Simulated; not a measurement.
# HfC (model cell, started as CsCl type), mode at q = (0, 0.25, -0.5) of 221.3i cm⁻¹, pattern of space group no. 67: energy from the parent against largest atomic shift, fitted and tested on a withheld row

System: HfC (model cell, started as CsCl type), mode at q = (0, 0.25, -0.5) of 221.3i cm⁻¹, pattern of space group no. 67, 4 Hf and 4 C in the cell. Cell as run: a = 2.869, b = 5.738, c = 6.415 Å, angles 63.4, 90.0, 90.0°, 8 atoms. From the study “HfC (model cell, started as CsCl type): following an unstable mode”.

Method: DFT PBEsol, scalar-relativistic, plane waves, PAW. Settings shared by all rows: cutoff 420 eV, Methfessel-Paxton occupations, smearing width 0.2 eV. Each path keeps the symmetry of its pattern, so a lower phase may lie along a pattern not tried. Spin-orbit coupling is left out, which can matter for the heavy elements here. The starting cell was built on a prototype and not taken from a measurement, so the phase need not exist.

Computed values, one withheld:

| largest atomic shift (Å) | energy from the parent (meV/atom) |
| --- | --- |
| 0 | 0.00 |
| 0.04 | -0.84 |
| 0.08 | -3.07 |
| 0.14 | -8.07 |
| 0.22 | -17.95 |
| 0.32 | ? |
| 0.45 | -58.87 |
| 0.6 | -27.84 |

**Question.** Choose a law, fit it, and give the withheld energy from the parent (largest atomic shift = 0.32 Å).

**Law.** Measured from the parent, where it is zero, the energy is expanded in even powers of the amplitude, as for a mode whose two signs are alike. In symbols, E = c2 u² + c4 u⁴ + c6 u⁶, with energy from the parent in meV/atom.

**Fit.** Least squares on 6 rows gives c2 = -383.189, c4 = -46.5498 and c6 = 2489.19.

| largest atomic shift (Å) | computed | fit | computed − fit |
| --- | --- | --- | --- |
| 0.04 | -0.84 | -0.613 | -0.227 |
| 0.08 | -3.07 | -2.454 | -0.616 |
| 0.14 | -8.07 | -7.510 | -0.560 |
| 0.22 | -17.95 | -18.373 | 0.423 |
| 0.45 | -58.87 | -58.835 | -0.035 |
| 0.6 | -27.84 | -27.845 | 0.005 |

The quadratic term is negative, so the parent is unstable along this mode; the fit's minimum lies at u = 0.483 Å, 60.3 meV/atom down.

**Prediction.** At largest atomic shift = 0.32 Å the law predicts -37.054 meV/atom. The computed value is -38.96 meV/atom, 1.906 below the prediction (5.1 % of it). The row lies between fitted rows, so this is an interpolation. The miss is 4.9 times the rms residual of the fit, 0.393.

So the prediction fails: the law follows the fitted rows but not this one.

Wall times in the study that this comes from, which may hold more runs than are used here (HfC, cutoff 420 eV), all on 4 threads of Arm Neoverse V2, shared host:

| run | level | atoms | k-mesh | q-mesh | runs | wall time |
| --- | --- | --- | --- | --- | --- | --- |
| SCF | PBEsol | 2 | 6×6×6 | – | 1 | 0.42 s |
| cell relaxation | PBEsol | 2 | 8×8×8 | – | 1 | 2.8 s |
| cell relaxation | PBEsol | 2 | 14×14×14 | – | 1 | 3.4 s |
| SCF | PBEsol | 2 | 14×14×14 | – | 1 | 14 s |
| cell relaxation | PBEsol | 2 | 16×16×16 | – | 1 | 4 s |
| SCF | PBEsol, spin-orbit | 2 | 16×16×16 | – | 1 | 6.2 s |
| DFPT phonons | PBEsol | 2 | 16×16×16 | – | 1 | 13 s |
| DFPT phonons | PBEsol | 2 | 16×16×16 | 4×4×4 | 1 | 6.9 min |
| SCF | PBEsol | 4 | 14×10×10 | – | 8 | 3.2 to 4.6 s each |
| cell relaxation | PBEsol | 4 | 14×10×10 | – | 1 | 40 s |
| cell relaxation | PBEsol | 4 | 10×10×14 | – | 1 | 9.8 s |
| DFPT phonons | PBEsol | 4 | 10×10×14 | – | 1 | 79 s |
| SCF | PBEsol | 8 | 12×8×8 | – | 8 | 13 to 16 s each |

[Hosts, paths, dates, database ids (printed as entryN), source tags and the programs' standing remarks are cut or masked in the printed files.]
